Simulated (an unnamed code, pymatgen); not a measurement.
**Powder pattern of Mg2B4Ru**

```cif
data_sample
_cell_length_a 3.03536
_cell_length_b 3.37327
_cell_length_c 14.08832
_cell_angle_alpha 90.0000
_cell_angle_beta 90.0000
_cell_angle_gamma 90.0000
_space_group_name_H-M_alt 'Immm'
_space_group_IT_number 71
loop_
_space_group_symop_operation_xyz
  'x,y,z'
  '-x,-y,-z'
  '-x,-y,z'
  'x,y,-z'
  'x,-y,-z'
  '-x,y,z'
  '-x,y,-z'
  'x,-y,z'
  'x+1/2,y+1/2,z+1/2'
  '-x+1/2,-y+1/2,-z+1/2'
  '-x+1/2,-y+1/2,z+1/2'
  'x+1/2,y+1/2,-z+1/2'
  'x+1/2,-y+1/2,-z+1/2'
  '-x+1/2,y+1/2,z+1/2'
  '-x+1/2,y+1/2,-z+1/2'
  'x+1/2,-y+1/2,z+1/2'
loop_
_atom_site_label
_atom_site_type_symbol
_atom_site_fract_x
_atom_site_fract_y
_atom_site_fract_z
_atom_site_occupancy
  Ru1 Ru 0.500000 0.000000 0.000000 1
  Mg1 Mg 0.000000 0.000000 0.81844 1
  B1 B 0.500000 0.000000 0.56276 1
  B2 B 0.000000 0.000000 0.61851 1
```

A made-up structure: cell and coordinates come from a r2SCAN relaxation of a made-up starting structure.

Predict the lines for Co Kα1 X-rays, λ = 1.78896 Å, 5° to 85° (lines of intensity 0.5 or more), with isotropic B of 0.33 Å² (Ru), 0.46 Å² (Mg) and 0.73 Å² (B).

```csv
2θ (°),d (Å),I,hkl
14.590,7.0442,100.0,002
29.424,3.5221,15.7,004
31.645,3.2805,39.3,011
35.089,2.9673,20.2,101
38.111,2.7397,8.7,013
41.083,2.5492,39.4,103
44.785,2.3481,14.3,006
46.710,2.2564,3.9,110
48.866,2.1625,34.0,015
49.198,2.1488,52.7,112
51.335,2.0651,3.2,105
56.172,1.8999,25.7,114
61.052,1.7610,0.9,008
62.333,1.7284,6.4,017
64.056,1.6866,9.0,020
64.452,1.6774,9.0,107
66.094,1.6403,3.3,022
66.706,1.6269,2.9,116
72.031,1.5212,2.7,024
72.225,1.5177,6.2,200
74.155,1.4836,2.3,202
75.182,1.4663,4.5,121
78.092,1.4199,1.5,019
78.826,1.4088,2.2,0 0 10
78.974,1.4066,11.6,123
79.847,1.3938,2.0,204
80.021,1.3913,7.4,109
80.229,1.3883,9.2,118
80.991,1.3774,6.0,211
81.532,1.3699,4.9,026
84.716,1.3276,1.8,213
```

The strongest lines are 002 at 14.59°, 112 at 49.20° and 103 at 41.08°. These are simulated lines (pymatgen; kinematic powder X-ray diffraction, neutral independent atoms without anomalous dispersion, Lorentz-polarisation factor of an unpolarised beam without monochromator).

Intensity goes as |F|² × multiplicity × Lorentz-polarisation factor, with F = Σ f exp(−B s²) × Σ exp 2πi(hx + ky + lz) over the elements, s = sin θ/λ (f in electrons):

| hkl | s (Å⁻¹) | Ru: f·T × phase sum | Mg: f·T × phase sum | B: f·T × phase sum | abs F | m | LP | I |
| --- | --- | --- | --- | --- | --- | --- | --- | --- |
| 002 | 0.071 | 42.18 × (2.00) | 11.07 × (-2.61) | 4.46 × (3.14) | 69.5 | 2 | 121.1 | 100.0 |
| 114 | 0.263 | 31.11 × (-2.00) | 7.64 × (-0.60) | 2.06 × (-3.92) | 74.9 | 8 | 6.7 | 25.7 |
| 103 | 0.196 | 34.74 × (-2.00) | 8.64 × (-3.84) | 2.67 × (3.97) | 92.1 | 4 | 13.6 | 39.4 |

For 002, |F| is 42 % of what all atoms in phase would give; for 002 it is 42 %.

Measured cost of the runs behind these results (Mg2B4Ru), all on 4 threads of Arm Neoverse V1, shared host:

| program | run | level | atoms | k-mesh | cutoff | wall time |
| --- | --- | --- | --- | --- | --- | --- |
| pymatgen | X-ray powder pattern | – | – | – | – | 1.5 s |
| unnamed code | cell relaxation | r2SCAN | 7 | 11×11×11 | 500 eV | 1.7 min |

[Logs are printed without paths, hosts, clocks, repeated set-up lines and the standing remarks that a program may print on its own settings, such as how far it seeks lower states.]

[A formula made up here can match a known compound.]
